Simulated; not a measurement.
# Simulated STM of 1T-BiSBr, 3 layers, AA

Wanted: filled- and empty-state images of 1T-BiSBr, 3 layers, AA.

Program: an electronic-structure code. Level of theory: plane-wave DFT, r2SCAN-D4, built-in PAW, in the first sound run; inputs show where later runs differ. Results are calculated unless marked as measured.

### 1. The structure

The cell holds 9 atoms: 3 Br, 3 Bi and 3 S. Its edges and angles: a = 4.156 Å, b = 4.156 Å, c = 60.800 Å, α = 90.0°, β = 90.0°, γ = 120.0°. Vacuum lies along c.

Coordinates:

```cif
data_structure
_symmetry_space_group_name_H-M 'P 1'
_symmetry_Int_Tables_number 1
_cell_length_a 4.1562
_cell_length_b 4.1562
_cell_length_c 60.8002
_cell_angle_alpha 90.000
_cell_angle_beta 90.000
_cell_angle_gamma 120.000
_cell_volume 909.58
loop_
_atom_site_label
_atom_site_type_symbol
_atom_site_fract_x
_atom_site_fract_y
_atom_site_fract_z
_atom_site_occupancy
Br1 Br 0.66667 0.33333 0.37747 1
Bi2 Bi 0.00000 0.00000 0.40451 1
S3 S 0.33333 0.66667 0.42516 1
Br4 Br 0.66667 0.33333 0.47615 1
Bi5 Bi 0.00000 0.00000 0.50319 1
S6 S 0.33333 0.66667 0.52385 1
Br7 Br 0.66667 0.33333 0.57484 1
Bi8 Bi 0.00000 0.00000 0.60188 1
S9 S 0.33333 0.66667 0.62253 1
```

### 2. Relaxation

The starting cell is a guess, so the in-plane lattice and the atoms are relaxed first, with the slab cut off from its images along the normal.

Contents of input.yaml:

```yaml
crystal:
  lattice:
    - [4.15625, 0.0, 0.0]
    - [-2.078125, 3.5994180845, 0.0]
    - [0.0, 0.0, 60.8002229793]
  atoms:
    - { symbol: Br, position: [0.6666666667, 0.3333333333, 0.3774657209] }
    - { symbol: Bi, position: [0.0, 0.0, 0.4045086647] }
    - { symbol: S, position: [0.3333333333, 0.6666666667, 0.4251641369] }
    - { symbol: Br, position: [0.6666666667, 0.3333333333, 0.476150792] }
    - { symbol: Bi, position: [0.0, 0.0, 0.5031937358] }
    - { symbol: S, position: [0.3333333333, 0.6666666667, 0.523849208] }
    - { symbol: Br, position: [0.6666666667, 0.3333333333, 0.5748358631] }
    - { symbol: Bi, position: [0.0, 0.0, 0.6018788069] }
    - { symbol: S, position: [0.3333333333, 0.6666666667, 0.6225342791] }
  periodic: [true, true, false]
kpoints:
  mp_grid: { grid: [8, 8, 1] }
hamiltonian:
  xc: r2scan
  dispersion: d4
scf:
  occupations: { method: fermi_dirac, width: 0.05 }
  convergence: { dr2_threshold: 1.0e-09 }
relax:
  f_tol: 0.015
  max_steps: 90
  cell: {}
output:
  write_potential: true
  write_density: true
  volumetric_format: npy
```

Launch:

```
dft run input.yaml --threads 4 --pin off --max-ram 6144MiB --backend cpu --events-out ev --progress --plain --runs-dir out
```

Numbers of over 12 decimals in the logs are rounded to 6 here.

Output:

```text
Warning: relax.cell: scf.convergence.dr2_threshold = 1e-9 eV is looser than the 1.45156349237e-10 eV advised for a relaxation that steers and ends on the stress (1e-10 eV for each atom of the cell: 9, times the square of relax.cell.stress_2d_tol = 0.05 N/m over 24.9 Å (the atoms' height at the walk's start and 5 Å past either face), 2.008e-2 GPa, over a crystal's default 0.05). What an SCF threshold leaves in a stress goes as its square root, and in the free energy as the threshold itself, and one threshold admits the most on a small cell: [figures from the program's tests cut] Set scf.convergence.dr2_threshold to 1.45156349237e-10 eV or tighter. [rest of the remark cut]
Engine: dft, aarch64-unknown-linux-gnu
Pseudopotentials: kind: paw
Pseudopotential: Br, paw, valence charge 7, recommended cutoff 500 eV (meta_gga), Br.paw
Pseudopotential: Bi, paw, valence charge 15, recommended cutoff 500 eV (meta_gga), Bi.paw
Pseudopotential: S, paw, valence charge 6, recommended cutoff 500 eV (meta_gga), S.paw
Functional definition: r2SCAN
  parameter k0 = 0.174
  parameter k1 = 0.065
  parameter a1 = 4.9479
  exchange = r2scan_x(k0 = k0, k1 = k1, a1 = a1)
  correlation = r2scan_c
Crystal: 9 atoms, lattice volume = 909.576 Å³
Basis set: ecut = 500 eV, 23099 PW (Γ), exchange–correlation on 128×128×1800 points (64 copies of the dense FFT grid, shifted against one another)
Bands: 51, of which v1, the nominal top of the filled ones, is band 42 counted from 1 (41 counted from 0)
Symmetry: 6 space group operations
Space group: P3m1 (ITA 156), of the structure as read, at distance tolerance 9.7e-5 Å
k-points: 10 of 64 (time reversal used)
Non-local potential: Br, projectors of the file, l = 0: 2, l = 1: 2, l = 2: 2
Non-local potential: Bi, projectors of the file, l = 0: 2, l = 1: 2, l = 2: 2, l = 3: 2
Non-local potential: S, projectors of the file, l = 0: 2, l = 1: 2, l = 2: 2
PAW form: soft (Blöchl's): semilocal exchange-correlation on the pseudo side does not see the compensation charge
PAW frozen core: Br, regenerated for the run's functional (the file was generated under x = pbe(κ = 0.804, μ = 0.219515), c = pbe(β = 0.066725))
PAW frozen core: Bi, regenerated for the run's functional (the file was generated under x = pbe(κ = 0.804, μ = 0.219515), c = pbe(β = 0.066725))
PAW frozen core: S, regenerated for the run's functional (the file was generated under x = pbe(κ = 0.804, μ = 0.219515), c = pbe(β = 0.066725))
PAW one-centre angular grid: Br, 302 points (default); XC on 160 Gauss nodes
PAW one-centre angular grid: Bi, 590 points (default); XC on 160 Gauss nodes
PAW one-centre angular grid: S, 302 points (default); XC on 160 Gauss nodes
Initial density: superposition of atomic densities (neutral atoms: chi_scale 0, normalization atom), corrected by the library's trained network
Initial wavefunctions: pseudopotential atomic-orbital guess
Functional: x = r2scan, c = r2scan; τ floored in thin density (d = 2e-4 eV/Å³)
SCF iter   1: F=—  HF=-48334.793696 eV  |F-HF|=—  |Δ(HF+E_count)|=         —  Δρ=2.19e-3  dr2=1.05e-1  dr2_τ=3.48e-2  ethr=1.77e-3  ⟨swp⟩=20.8  Hψ=3706  notcnv=0  defer=3
preconditioner: auto → Resta (q_TF=auto, 1.834 Å⁻¹)  ε∞=1.9  [insulator: Δε(μ)=1.641 eV  Ē_g=9.754 eV  σ=0.050 eV  W_gap=1.00  n_scr=100 (ndim 8)  ℏωp=9.0 eV  f_vac=0.697  D(μ)=0.00/eV (n_scr^D=0)  ε∞_Penn≈1.9  vacuum switching on, ρ_ref=6.9e-3 e/Å³]
SCF iter   2: F=—  HF=-48334.837829 eV  |F-HF|=—  |Δ(HF+E_count)|=   4.41e-2  Δρ=1.35e-3  dr2=3.27e-2  dr2_τ=5.84e-4  ethr=1.25e-4  ⟨swp⟩=4.5  Hψ=1144  notcnv=0  defer=22
SCF iter   3: F=—  HF=-48334.840280 eV  |F-HF|=—  |Δ(HF+E_count)|=   2.45e-3  Δρ=8.60e-4  dr2=4.51e-2  dr2_τ=8.50e-4  ethr=3.89e-5  ⟨swp⟩=3.5  Hψ=1044  notcnv=0  defer=22
SCF iter   4: F=—  HF=-48334.835612 eV  |F-HF|=—  |Δ(HF+E_count)|=   4.67e-3  Δρ=2.86e-4  dr2=9.21e-4  dr2_τ=2.51e-5  ethr=3.89e-5  ⟨swp⟩=2.4  Hψ=736  notcnv=0  defer=23
SCF iter   5: F=—  HF=-48334.835701 eV  |F-HF|=—  |Δ(HF+E_count)|=   8.94e-5  Δρ=7.86e-5  dr2=1.00e-4  dr2_τ=2.54e-6  ethr=1.10e-6  ⟨swp⟩=3.3  Hψ=1029  notcnv=0  defer=23
SCF iter   6: F=—  HF=-48334.835743 eV  |F-HF|=—  |Δ(HF+E_count)|=   4.15e-5  Δρ=5.23e-5  dr2=1.42e-4  dr2_τ=2.28e-6  ethr=1.20e-7  ⟨swp⟩=2.8  Hψ=999  notcnv=0  defer=23
SCF iter   7: F=—  HF=-48334.835730 eV  |F-HF|=—  |Δ(HF+E_count)|=   1.28e-5  Δρ=1.82e-5  dr2=6.58e-6  dr2_τ=1.45e-7  ethr=1.20e-7  ⟨swp⟩=2.9  Hψ=700  notcnv=0  defer=23
SCF iter   8: F=—  HF=-48334.835980 eV  |F-HF|=—  |Δ(HF+E_count)|=   2.50e-4  Δρ=6.63e-6  dr2=1.12e-6  dr2_τ=1.39e-8  ethr=7.83e-9  ⟨swp⟩=3.2  Hψ=941  notcnv=0  defer=23
SCF iter   9: F=—  HF=-48334.835981 eV  |F-HF|=—  |Δ(HF+E_count)|=   4.81e-7  Δρ=3.08e-6  dr2=4.66e-7  dr2_τ=8.38e-9  ethr=1.34e-9  ⟨swp⟩=2.9  Hψ=863  notcnv=0  defer=23
SCF iter  10: F=—  HF=-48334.835981 eV  |F-HF|=—  |Δ(HF+E_count)|=   4.61e-9  Δρ=1.38e-6  dr2=2.90e-8  dr2_τ=1.11e-9  ethr=5.54e-10  ⟨swp⟩=2.7  Hψ=734  notcnv=0  defer=23
SCF iter  11: F=—  HF=-48334.835981 eV  |F-HF|=—  |Δ(HF+E_count)|=   2.32e-8  Δρ=4.91e-7  dr2=2.80e-9  dr2_τ=1.19e-10  ethr=3.46e-11  ⟨swp⟩=3.2  Hψ=982  notcnv=0  defer=23
SCF iter  12: F=—  HF=-48334.835981 eV  |F-HF|=—  |Δ(HF+E_count)|=   7.48e-9  Δρ=1.91e-7  dr2=1.19e-9  dr2_τ=2.74e-11  ethr=1.19e-12  ⟨swp⟩=12.5  Hψ=4479  notcnv=0
SCF iter  13: F=-48334.835981 eV  HF=-48334.835981 eV  |F-HF|=3.64e-10  |Δ(HF+E_count)|=   1.07e-9  Δρ=9.99e-8  dr2=5.98e-10  dr2_τ=1.13e-11  ethr=1.19e-12  ⟨swp⟩=10.1  Hψ=3440  notcnv=0
SCF 1 converged in 13 iterations: F = -48334.835981 eV  dr2 = 5.98e-10
  greatest PAW one-centre occupation: 0.989 electrons in one spin orbital (limit 2), on the Bi atom at site 1 (counted from 0), in its partial waves of l = 2
relax step   1: F+E_penalty+E_count = -48334.83598080 eV  Δ(F+E_penalty+E_count) = +0.000e0 eV  max|allowed force component| = 1.416e0 eV/Å  Δτ_max = 0.0000 Å  P = +4.988 N/m  Ω = 909.576 Å³  fix = [c, alpha, beta]  reactions: c +0.000 N/m  (13 SCF iters, accepted)
Crystal: 9 atoms, lattice volume = 913.749 Å³
Basis set: ecut = 500 eV, 23303 PW (Γ), exchange–correlation on 128×128×1800 points (64 copies of the dense FFT grid, shifted against one another)
Initial density: handed on by an earlier stage of this run
Initial wavefunctions: those handed on with the density
iter 1 solved again at ethr=1.05e-3 eV; its pass at ethr=3.10e-3 eV (dr2=8.83e-1 eV) is discarded
SCF iter   1: F=—  HF=-48335.319590 eV  |F-HF|=—  |Δ(HF+E_count)|=         —  Δρ=3.71e-3  dr2=9.36e-1  dr2_τ=1.41e0  ethr=1.05e-3  ⟨swp⟩=2.1  Hψ=3264  notcnv=0
[...]
relax step   5: F+E_penalty+E_count = -48335.50801851 eV  Δ(F+E_penalty+E_count) = -1.558e-2 eV  max|allowed force component| = 1.038e-1 eV/Å  Δτ_max = 0.1832 Å  P = +0.460 N/m  Ω = 865.853 Å³  energy of the carried Pulay correction = +1.910e-3 eV  fix = [c, alpha, beta]  reactions: c +0.000 N/m  (13 SCF iters, accepted)
[...]
relax step   6: F+E_penalty+E_count = -48335.50968661 eV  Δ(F+E_penalty+E_count) = -1.668e-3 eV  max|allowed force component| = 1.771e-2 eV/Å  Δτ_max = 0.0372 Å  P = +0.056 N/m  Ω = 867.171 Å³  energy of the carried Pulay correction = +1.851e-3 eV  fix = [c, alpha, beta]  reactions: c +0.000 N/m  (12 SCF iters, accepted)
[...]
relax step   7: F+E_penalty+E_count = -48335.50974270 eV  Δ(F+E_penalty+E_count) = -5.609e-5 eV  max|allowed force component| = 1.869e-3 eV/Å  Δτ_max = 0.0083 Å  P = -0.005 N/m  Ω = 867.921 Å³  energy of the carried Pulay correction = +1.817e-3 eV  fix = [c, alpha, beta]  reactions: c -0.000 N/m  (11 SCF iters, accepted)
Basis set: ecut = 500 eV, 22163 PW (Γ), exchange–correlation on 120×120×1800 points (64 copies of the dense FFT grid, shifted against one another)
Initial wavefunctions: pseudopotential atomic-orbital guess (no wavefunctions were taken with the density)
iter 1 solved again at ethr=3.17e-6 eV; its pass at ethr=3.10e-3 eV (dr2=2.66e-3 eV) is discarded
SCF iter   1: F=—  HF=-48335.507832 eV  |F-HF|=—  |Δ(HF+E_count)|=         —  Δρ=2.48e-5  dr2=6.06e-7  dr2_τ=3.59e-6  ethr=3.17e-6  ⟨swp⟩=4.2  Hψ=5204  notcnv=0
eigensolver tolerance schedule: the retry pair's looser diagonalisation over-reported the residual by 4386.58 of it (diagonalisation noise at an unbounded share of the residual, at the tolerance the schedule requests for it); recorded, not acted on — ethr = c·dr2/N_el stays at c = 1.0e-1
preconditioner: auto → Resta (q_TF=auto, 1.849 Å⁻¹)  ε∞=2.0  [insulator: Δε(μ)=1.953 eV  Ē_g=9.272 eV  σ=0.050 eV  W_gap=1.00  n_scr=88 (ndim 8)  ℏωp=9.3 eV  f_vac=0.679  D(μ)=0.00/eV (n_scr^D=0)  ε∞_Penn≈2.0  vacuum switching on, ρ_ref=6.2e-3 e/Å³]
SCF iter   2: F=—  HF=-48335.508108 eV  |F-HF|=—  |Δ(HF+E_count)|=   2.76e-4  Δρ=1.24e-5  dr2=2.48e-7  dr2_τ=2.43e-7  ethr=7.22e-10  ⟨swp⟩=5.5  Hψ=2036  notcnv=0
SCF iter   3: F=—  HF=-48335.508109 eV  |F-HF|=—  |Δ(HF+E_count)|=   1.03e-6  Δρ=5.55e-6  dr2=3.59e-7  dr2_τ=5.44e-8  ethr=2.95e-10  ⟨swp⟩=3.5  Hψ=1155  notcnv=0
SCF iter   4: F=—  HF=-48335.508109 eV  |F-HF|=—  |Δ(HF+E_count)|=   1.42e-7  Δρ=2.28e-6  dr2=4.48e-8  dr2_τ=1.06e-8  ethr=2.95e-10  ⟨swp⟩=2.3  Hψ=705  notcnv=0
SCF iter   5: F=—  HF=-48335.508109 eV  |F-HF|=—  |Δ(HF+E_count)|=   3.20e-8  Δρ=7.14e-7  dr2=1.52e-9  dr2_τ=8.68e-10  ethr=5.33e-11  ⟨swp⟩=3.0  Hψ=949  notcnv=0
SCF iter   6: F=-48335.508109 eV  HF=-48335.508109 eV  |F-HF|=2.26e-10  |Δ(HF+E_count)|=   4.25e-9  Δρ=1.87e-7  dr2=3.64e-10  dr2_τ=4.23e-11  ethr=1.19e-12  ⟨swp⟩=15.2  Hψ=4568  notcnv=0
SCF 8 converged in 6 iterations: F = -48335.508109 eV  dr2 = 3.64e-10
relax step   8: F+E_penalty+E_count = -48335.50810871 eV  Δ(F+E_penalty+E_count) = +1.634e-3 eV  max|allowed force component| = 1.927e-3 eV/Å  Δτ_max = 0.0000 Å  P = -0.014 N/m  Ω = 867.921 Å³  fix = [c, alpha, beta]  reactions: c -0.000 N/m  stress off target by 1.39e-2 N/m on what of the cell is left free  SCF on the basis re-selected at this cell (its energy is not comparable with the rows above)  (6 SCF iters)
basis re-selected at this cell: Δ(F+E_penalty+E_count) = +1.634e-3 eV, ΔP = -0.009 N/m vs the last step (what re-selecting the basis moved, of the pressure what is left beyond the Pulay correction that the steps carried, after the strain that the cell walked since its last selection, with what the two solves' SCF thresholds leave and, on support functions, any second-order correction that the steps lacked; it is no measure of the basis error at this ecutwfc). The dense FFT grid was sized anew with the basis: this SCF ran on 30×30×450 points, the steps before it on 32×32×450, so part of this shift can come from that change (see relax.cell in the input reference). [rest of the remark cut]
WARN: The output density's exchange-correlation potential varies sharply where the density is thin. Do not read a vacuum level from v_tot or v_xc, or from such a field of the output density. On a cell that repeats whose density bears no net charge and no dipole along the vacuum's axis use v_es (v_loc + v_h of the components); under efield.dipole_correction with no amplitude use v_es + v_field, which holds any externa [...]
SCF converged after 6 iterations
Free energy (F): -48335.508109 eV
Harris-Foulkes:  -48335.508109 eV  (|F-HF|=2.26e-10)
Internal energy: -48335.508109 eV  (E = F + TS)
E sigma→0 (E₀):  -48335.508109 eV
Fermi energy:    -5.694436 eV
--- Per-component energies (eV) ---
  E_band       = -1558.525713
  E_kinetic    = 1616.167946
  E_local      = -410948.606032  (includes V_loc(G=0)·N_el)
  E_nonlocal   = 1986.821450
  E_hartree    = 203875.923277
  E_xc         = -1450.207531
  E_vxc        = -1096.303356  (∫ρ·V_xc dr)
  E_paw        = -40702.462497  (= ΣΔE_a)
  E_vpaw       = -931.662478  (= ΣTr[D̂ρ^β])
  E_aug_tail   = -0.000782  (compensation charges beyond the density's cutoff)
  E_vtau       = 63.209841  (kinetic-family band-sum trace: ∫τ·v_τ [+ j·A + Jᵃ·Aᵃ] dr)
  E_ewald      = 197285.981883
  E_disp       = -0.948583  (pairwise vdW)
  E_core_change = 1.822760  (= ΣΔE_core)
  E_smearing   = -0.000000  (= −TS)
  E_closure    = -0.000000  (closes the sum)
  Σ components = -48335.508109   (vs F -48335.508109, Δ=0.00e0)
--- Forces (eV/Å), atoms counted from 1 ---
  atom   1  Br     0.00000000     0.00000000    -0.00054301
  atom   2  Bi    -0.00000000     0.00000000     0.00151721
  atom   3  S      0.00000000    -0.00000000    -0.00192703
  atom   4  Br    -0.00000000     0.00000000     0.00100054
  atom   5  Bi    -0.00000000     0.00000000     0.00001358
  atom   6  S      0.00000000    -0.00000000    -0.00089912
  atom   7  Br    -0.00000000     0.00000000     0.00054264
  atom   8  Bi    -0.00000000     0.00000000     0.00167282
  atom   9  S      0.00000000    -0.00000000    -0.00138224
  max |Σ_I F_I| component: 4.60e-6 eV/Å
--- 2D stress c σ (N/m, compression-positive) ---
       -0.013924       0.000000       0.000000
        0.000000      -0.013924       0.000000
        0.000000       0.000000      -0.000000
  P = ½ c Tr σ = -0.0139 N/m
--- Band table (eV; the first three rows and the last of 10) ---
  k-point 0: bands = [... 38 lower, -7.7944, -7.4335, -7.0966, -6.8710, -4.7755, -4.6819, -4.6039, -3.5795, ... 5 higher]
  k-point 1: bands = [... 38 lower, -7.7650, -7.0568, -6.8670, -6.7280, -4.3954, -4.2760, -4.1513, -3.5634, ... 5 higher]
  k-point 2: bands = [... 38 lower, -7.8094, -7.2317, -7.0413, -6.8554, -4.1753, -3.9557, -3.7452, -2.8901, ... 5 higher]
  k-point 9: bands = [... 38 lower, -7.8777, -7.3775, -7.1833, -7.0036, -3.1007, -2.8920, -2.7258, -2.6410, ... 5 higher]
--- Relaxed structure (7 steps of the walk, 7 accepted, 1 SCFs on fresh bases) ---
  F+E_penalty+E_count = -48335.50810871 eV   max|allowed force component| = 1.927e-3 eV/Å   (the final SCF, on the basis selected at the relaxed cell)
  cell:  # Å, volume = 867.9214 Å³
    - [4.059965, 0.0, 0]
    - [-2.029982, 3.516033, 0]
    - [0, 0, 60.8002229793]
  atoms:
    - { symbol: Br, position: [0.666667, 0.333333, 0.367433] }
    - { symbol: Bi, position: [0, 0, 0.399535] }
    - { symbol: S, position: [0.333333, 0.666667, 0.422461] }
    - { symbol: Br, position: [0.666667, 0.333333, 0.472051] }
    - { symbol: Bi, position: [0, 0, 0.504122] }
    - { symbol: S, position: [0.333333, 0.666667, 0.527025] }
    - { symbol: Br, position: [0.666667, 0.333333, 0.576624] }
    - { symbol: Bi, position: [0, 0, 0.608701] }
    - { symbol: S, position: [0.333333, 0.666667, 0.631629] }
```

It took 8.8 min on 4 threads of Arm Neoverse N1, shared host; peak memory 3 GiB; 35 min of CPU time.

The steps of the relaxation:

```
step  energy less that of the first step (eV)  largest force component (eV/Å)  volume (Å³)
   1                                   0.0000                          1.4156       909.58
   2                                  -0.5704                          0.1038       913.75
   3                                  -0.5747                          0.0958       913.23
   4                                  -0.6565                          0.1008       878.82
   5                                  -0.6720                          0.1038       865.85
   6                                  -0.6737                          0.0177       867.17
   7                                  -0.6738                          0.0019       867.92
  8*                                  -0.6721                          0.0019       867.92
```

Relaxation steps marked * repeat the geometry before them on a plane-wave basis chosen anew for their cell, so energy and pressure can jump there.

Forces are held to the 6 operations that the run works with; a distortion that breaks them can't arise in this run.

```
cell as run  before  after  change
      a (Å)   4.156  4.060  -2.3 %
      b (Å)   4.156  4.060  -2.3 %
```

The atoms that moved most (Å, along periodic axes as changes of fractional coordinates times the final cell, across vacuum about the mean position):

```
atom     dx     dy      dz  length
 Br1  0.000  0.000  -0.610   0.610
  S9  0.000  0.000   0.553   0.553
 Bi8  0.000  0.000   0.415   0.415
 Bi2  0.000  0.000  -0.302   0.302
 Br4  0.000  0.000  -0.249   0.249
  S6  0.000  0.000   0.193   0.193
  S3  0.000  0.000  -0.164   0.164
 Br7  0.000  0.000   0.109   0.109
```

Numbers from this step:

- gap on the k-mesh: 1.952 eV

The lattice constant a goes from 4.156 to 4.060 Å.

(Part 1 of 3 ends here.)

[Logs are printed without paths, hosts, clocks, repeated set-up lines and the standing remarks that a program may print on its own settings, such as how far it seeks lower states.]

[Hosts, paths, dates, database ids (printed as entryN), source tags and the programs' standing remarks are cut or masked in the printed files.]
